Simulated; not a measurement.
# KBr (model cell, started as wurtzite): phonon inputs changed, part 2 of 2

Wanted: the effect of changed and faulty phonon settings on KBr (model cell, started as wurtzite).

DFT LDA, scalar-relativistic, plane waves, PAW.

So far. Step 2 (Modes at Γ): Before it was imposed, the acoustic sum rule was missed by 6.1e-5 eV/Å² and the charge sum rule by 6.4e-4 e. Small misses are needed for a sound result but don't prove that mesh and cutoff are converged. The lowest optical mode is real, 40.8 cm⁻¹. Step 3 (Phonons on a q mesh): Symmetry leaves 2 wavevectors to solve. The lowest mode among them, the acoustic zeros apart, lies at q = (0, -0.5, 0) and is real, 9.1 cm⁻¹.

The structure was built from a prototype and need not be the compound's stable phase.

### 4. Test: a supercell key

The change under test: a supercell key. Against the base run the input also has no typed dielectric and Born tensors, no q mesh and a cap on SCF iterations.

input.yaml

```yaml
crystal:
  lattice:
    - [5.4233284678, -3.0537e-06, 0.0]
    - [-2.7116615893, 4.696741753, 0.0]
    - [0.0, 0.0, 6.3228290856]
  atoms:
    - { symbol: K, position: [0.3333333333, 0.6666666667, -0.0625] }
    - { symbol: K, position: [0.6666666667, 0.3333333333, 0.4375] }
    - { symbol: Br, position: [0.3333333333, 0.6666666667, 0.4375] }
    - { symbol: Br, position: [0.6666666667, 0.3333333333, 0.9375] }
kpoints:
  mp_grid: { grid: [6, 6, 4] }
hamiltonian:
  xc: lda
scf:
  occupations: { method: fixed }
  max_iter: 80
output:
  eigenvalues: true
phonons:
  method: dfpt
  supercell: [2, 2, 2]
```

On the command line:

```
dft run input.yaml --threads 4 --pin off --max-ram 7168MiB --backend cpu --events-out ev --progress --plain --runs-dir out
```

Numbers of over 12 decimals in the logs are rounded to 6 here.

The program printed:

```text
Error: invalid value for `phonons.supercell`: set with method: dfpt — a finite-displacement knob: the key is read under method: fd alone, which displaces atoms in that supercell; dfpt displaces nothing. How far the force constants reach is set under fd by supercell's repeats or qmesh's divisions, and under dfpt by the divisions of qmesh, the mesh of wave vectors that it solves, the costly one; without qmesh dfpt forms no density of states and no thermodynamic sums. Remove supercell
```

Wall time 0.03 s (4 threads of Intel Xeon Platinum 8488C (Sapphire Rapids), shared host); peak memory 0.042 GiB.

The program refused the input before any cycle.

The program's message: “Error: invalid value for `phonons.supercell`: set with method: dfpt — a finite-displacement knob: the key is read under method: fd alone, which displaces atoms in that supercell; dfpt displaces nothin …”

The fault put into the input: a supercell asked of linear response.

### 5. Test: a typed displacement of 0.03 Å

The change under test: a typed displacement of 0.03 Å. A short step drowns in force noise and a long one picks up anharmonic terms. Against the base run the input also has finite displacements, to which this key belongs, in place of linear response, in the unit cell and no typed dielectric and Born tensors.

Edit input.yaml of step 4 so:

```diff
@@ -16,3 +16,2 @@
   occupations: { method: fixed }
-  max_iter: 80
 output:
@@ -20,3 +19,4 @@
 phonons:
-  method: dfpt
-  supercell: [2, 2, 2]
+  method: fd
+  supercell: [1, 1, 1]
+  amplitude: 0.03
```

The program printed:

```text
[...]
Crystal: 4 atoms, lattice volume = 161.055 Å³
Basis set: ecut = 420 eV, 3099 PW (Γ)
Bands: 20, of which v1, the nominal top of the filled ones, is band 16 counted from 1 (15 counted from 0)
Symmetry: 24 space group operations
k-points: 21 of 144
[...]
SCF iter   1: F=—  HF=-8386.960790 eV  |F-HF|=—  |Δ(HF+E_count)|=         —  Δρ=4.27e-3  dr2=1.51e-2  ethr=1.77e-3  ⟨swp⟩=5.6  Hψ=1943  notcnv=0  defer=35
[...]
SCF iter   7: F=-8386.956907 eV  HF=-8386.956907 eV  |F-HF|=5.35e-10  |Δ(HF+E_count)|=   3.50e-8  Δρ=5.84e-7  dr2=4.85e-10  ethr=3.13e-12  ⟨swp⟩=8.4  Hψ=2818  notcnv=0
SCF 1 converged in 7 iterations: F = -8386.956907 eV  dr2 = 4.85e-10
[...]
Symmetry: 2 space group operations
k-points: 47 of 144 (time reversal used)
[...]
iter 1 solved again at ethr=3.68e-7 eV; its pass at ethr=3.10e-3 eV (dr2=1.18e-4 eV) is discarded
[...]
SCF iter   7: F=-8386.956066 eV  HF=-8386.956066 eV  |F-HF|=0.00e0  |Δ(HF+E_count)|=  2.51e-10  Δρ=1.46e-7  dr2=3.36e-11  ethr=1.00e-12  ⟨swp⟩=5.0  Hψ=3598  notcnv=0
SCF 2 converged in 7 iterations: F = -8386.956066 eV  dr2 = 3.36e-11
[...]
SCF iter   5: F=-8386.956044 eV  HF=-8386.956044 eV  |F-HF|=1.09e-11  |Δ(HF+E_count)|=  1.46e-10  Δρ=8.01e-8  dr2=1.46e-11  ethr=1.00e-12  ⟨swp⟩=5.0  Hψ=3587  notcnv=0
SCF 3 converged in 5 iterations: F = -8386.956044 eV  dr2 = 1.46e-11
[...]
SCF iter   7: F=-8386.956055 eV  HF=-8386.956055 eV  |F-HF|=5.64e-11  |Δ(HF+E_count)|=  8.75e-10  Δρ=1.43e-7  dr2=4.65e-11  ethr=1.00e-12  ⟨swp⟩=5.0  Hψ=3641  notcnv=0
SCF 4 converged in 7 iterations: F = -8386.956055 eV  dr2 = 4.65e-11
[...]
SCF iter   5: F=-8386.956032 eV  HF=-8386.956032 eV  |F-HF|=5.46e-12  |Δ(HF+E_count)|=  1.60e-10  Δρ=1.42e-7  dr2=4.61e-11  ethr=1.00e-12  ⟨swp⟩=5.0  Hψ=3574  notcnv=0
SCF 5 converged in 5 iterations: F = -8386.956032 eV  dr2 = 4.61e-11
SCF converged after 7 iterations
Free energy (F): -8386.956907 eV
[...]
Internal energy: -8386.956907 eV  (E = F + TS)
E sigma→0 (E₀):  -8386.956907 eV
Fermi energy:    0.072529 eV
[...]
--- Band table (eV; the first three rows and the last of 21) ---
  k-point 0: bands = [... 12 lower, -0.5323, -0.3184, -0.3184, 0.0725, 4.0665, 7.1589, 7.2365, 7.2365]
  k-point 1: bands = [... 12 lower, -0.5137, -0.3641, -0.3641, -0.2955, 4.5118, 6.5076, 7.5993, 7.5993]
  k-point 2: bands = [... 12 lower, -0.4523, -0.4523, -0.4523, -0.4523, 5.4282, 5.4282, 8.4127, 8.4127]
  k-point 20: bands = [... 12 lower, -0.4534, -0.4534, -0.2537, -0.2537, 6.1410, 6.1410, 7.7331, 7.7331]
--- Phonons: 4 displaced members + reference (amplitude 0.03 Å, Σ member SCF iterations 24) ---
  symmetry images taken by strict's conditions (phonons.symmetry_images: auto; settled by no image being taken that strict refuses); asymmetry of the core-correction force 1.6e-7 eV/Å at the most on a site, 4.7e-7 eV/Å summed over every site of the supercell
  ASR residual: 2.337e-4 → 0.000e0 eV/Å²; symmetrization residual: 9.587e-5 eV/Å²
  largest component of a force at the reference: 6.9e-17 eV/Å
  ASR residual per site (eV/Å²): 4.79e-5 4.79e-5 2.34e-4 2.34e-4
[...]
```

Elapsed: 6.3 s, on 4 threads; peak memory 0.53 GiB; 24 s of CPU time.

Numbers from this step:

```yaml
sum_rule_residual_before_enforcement: 2.34e-4 eV/Å²
lowest_optical_zone_centre_mode: 40.78 cm⁻¹
```

Without the LO-TO term. Patterns of degenerate modes are one choice out of their space. Modes at Γ, with each element's share of the kinetic energy:

| mode | frequency (cm⁻¹) | symmetry | K % | Br % |
| --- | --- | --- | --- | --- |
| 1 | 0.0 | acoustic | 33 | 67 |
| 2 | 0.0 | acoustic | 33 | 67 |
| 3 | 0.0 | acoustic | 33 | 67 |
| 4 | 40.8 | E2g | 29 | 71 |
| 5 | 40.8 | E2g | 29 | 71 |
| 6 | 65.1 | B1g | 24 | 76 |
| 7 | 132.5 | E1u | 67 | 33 |
| 8 | 132.5 | E1u | 67 | 33 |
| 9 | 134.3 | E2g | 71 | 29 |
| 10 | 134.3 | E2g | 71 | 29 |
| 11 | 136.1 | A2u | 67 | 33 |
| 12 | 146.7 | B1g | 76 | 24 |

With finite displacements and a typed displacement of 0.03 Å in place of linear response, the modes at Γ move by up to 0.1 cm⁻¹.

### 6. Test: Gaussian smearing 0.01 eV

The change under test: Gaussian smearing 0.01 eV. Smearing changes how the states near the Fermi level or the gap screen a displacement. Against the base run the input also has no typed dielectric and Born tensors.

input.yaml, the sections that differ from step 5:

```yaml
scf:
  occupations: { method: gaussian, width: 0.01 }
phonons:
  method: dfpt
  qmesh: [2, 2, 1]
  temperatures: { t_max: 1000, t_step: 50 }
  qpath:
    path:
      - [[0.0, 0.0, 0.0], [0.5, 0.0, 0.0], [0.33333333, 0.33333333, 0.0], [0.0, 0.0, 0.0], [0.0, 0.0, 0.5], [0.5, 0.0, 0.5], [0.33333333, 0.33333333, 0.5], [0.0, 0.0, 0.5]]
      - [[0.5, 0.0, 0.5], [0.5, 0.0, 0.0]]
      - [[0.33333333, 0.33333333, 0.5], [0.33333333, 0.33333333, 0.0]]
    npoints: 10
# crystal, kpoints, hamiltonian, output: as in step 5
```

The program printed:

```text
[...]
Crystal: 4 atoms, lattice volume = 161.055 Å³
Basis set: ecut = 420 eV, 3099 PW (Γ), exchange–correlation on 80×80×96 points (8 copies of the dense FFT grid, shifted against one another)
Bands: 20, of which v1, the nominal top of the filled ones, is band 16 counted from 1 (15 counted from 0)
Symmetry: 24 space group operations
k-points: 21 of 144
[...]
SCF iter   1: F=—  HF=-8386.960861 eV  |F-HF|=—  |Δ(HF+E_count)|=         —  Δρ=4.27e-3  dr2=1.51e-2  ethr=1.77e-3  ⟨swp⟩=7.9  Hψ=2583  notcnv=0
[...]
SCF iter   9: F=-8386.956906 eV  HF=-8386.956906 eV  |F-HF|=1.82e-12  |Δ(HF+E_count)|=  1.46e-11  Δρ=1.08e-8  dr2=2.65e-13  ethr=1.00e-12  ⟨swp⟩=6.0  Hψ=1917  notcnv=0
SCF 1 converged in 9 iterations: F = -8386.956906 eV  dr2 = 2.65e-13
[...]
SCF converged after 9 iterations
Free energy (F): -8386.956906 eV
[...]
Internal energy: -8386.956906 eV  (E = F + TS)
E sigma→0 (E₀):  -8386.956906 eV
Fermi energy:    2.069517 eV
[...]
--- Band table (eV; the first three rows and the last of 21) ---
  k-point 0: bands = [... 12 lower, -0.5323, -0.3184, -0.3184, 0.0725, 4.0665, 7.1589, 7.2365, 7.2365]
  k-point 1: bands = [... 12 lower, -0.5137, -0.3641, -0.3641, -0.2955, 4.5118, 6.5076, 7.5993, 7.5993]
  k-point 2: bands = [... 12 lower, -0.4523, -0.4523, -0.4523, -0.4523, 5.4282, 5.4282, 8.4127, 8.4127]
  k-point 20: bands = [... 12 lower, -0.4534, -0.4534, -0.2537, -0.2537, 6.1410, 6.1410, 7.7331, 7.7331]
[...]
ASR residual: 1.259e-5 → 0.000e0 eV/Å²; symmetrization residual: 2.635e-6 eV/Å²
  ASR residual per site (eV/Å²): 3.25e-6 3.25e-6 1.26e-5 1.26e-5
[...]
--- Phonons (arbitrary-q DFPT): 2 irreducible q on the 2×2×1 mesh ---
[...]
interpolated dispersion: 93 rows × 12 modes
[...]
```

The job ended after 27 s (4 threads; peak memory 0.9 GiB; 1.7 min of CPU time).

Numbers from this step:

| Item | Value |
| --- | --- |
| sum-rule residual before enforcement | 1.26e-5 eV/Å² |
| lowest optical zone-centre mode | 40.82 cm⁻¹ |

Frequencies (cm⁻¹) solved at each irreducible wavevector; negative means imaginary. Frequencies by wavevector, by row:

| q in reciprocal lattice units | star | mode 1 | mode 2 | mode 3 | mode 4 | mode 10 | mode 11 | mode 12 |
| --- | --- | --- | --- | --- | --- | --- | --- | --- |
| 0 0 0 | 1 | 0 | 0 | 0 | 40.8 | 134.2 | 136.1 | 146.7 |
| 0 -0.5 0 | 3 | 9.1 | 37.1 | 49.9 | 51.4 | 134.9 | 139.5 | 143 |

Without the LO-TO term. Patterns of degenerate modes are one choice out of their space. Modes at Γ, with each element's share of the kinetic energy:

| mode | frequency (cm⁻¹) | symmetry | K % | Br % |
| --- | --- | --- | --- | --- |
| 1 | 0.0 | acoustic | 33 | 67 |
| 2 | 0.0 | acoustic | 33 | 67 |
| 3 | 0.0 | acoustic | 33 | 67 |
| 4 | 40.8 | E2g | 29 | 71 |
| 5 | 40.8 | E2g | 29 | 71 |
| 6 | 65.2 | B1g | 24 | 76 |
| 7 | 132.5 | E1u | 67 | 33 |
| 8 | 132.5 | E1u | 67 | 33 |
| 9 | 134.2 | E2g | 71 | 29 |
| 10 | 134.2 | E2g | 71 | 29 |
| 11 | 136.1 | A2u | 67 | 33 |
| 12 | 146.7 | B1g | 76 | 24 |

With Gaussian smearing 0.01 eV the modes on the same q mesh, paired by rank, move by less than 0.1 cm⁻¹. The gap is many times the width, so the smearing changes the occupations by next to nothing.

### 7. Results

```json
{
 "highest optical mode at the zone centre (no LO-TO term), base": "147 cm⁻¹",
 "lowest optical zone-centre mode, base": "40.8 cm⁻¹",
 "highest optical mode at the zone centre (no LO-TO term), a typed displacement of 0.03 Å": "147 cm⁻¹",
 "lowest optical zone-centre mode, a typed displacement of 0.03 Å": "40.8 cm⁻¹",
 "highest optical mode at the zone centre (no LO-TO term), Gaussian smearing 0.01 eV": "147 cm⁻¹",
 "lowest optical zone-centre mode, Gaussian smearing 0.01 eV": "40.8 cm⁻¹"
}
```

In words: With a supercell key the run was refused at the start: a supercell asked of linear response. With finite displacements and a typed displacement of 0.03 Å in place of linear response, the modes at Γ move by up to 0.1 cm⁻¹. With Gaussian smearing 0.01 eV the modes on the same q mesh, paired by rank, move by less than 0.1 cm⁻¹. The gap is many times the width, so the smearing changes the occupations by next to nothing. The q mesh is too sparse to interpolate, so only the solved wavevectors are given. The relaxed cell left the space group of the starting entry, even within 0.1 Å, so it may not be the phase that the entry, or a measurement on it, describes. The program warns that the interpolation holds no quadrupole term, so branches close to Γ can be off in this crystal. The starting cell was built on a prototype and not taken from a measurement, so the phase need not exist. These are harmonic frequencies at zero temperature: anharmonic shifts, linewidths and thermal expansion are left out.

[Logs are printed without paths, hosts, clocks, repeated set-up lines and the standing remarks that a program may print on its own settings, such as how far it seeks lower states.]

[Hosts, paths, dates, database ids (printed as entryN), source tags and the programs' standing remarks are cut or masked in the printed files.]
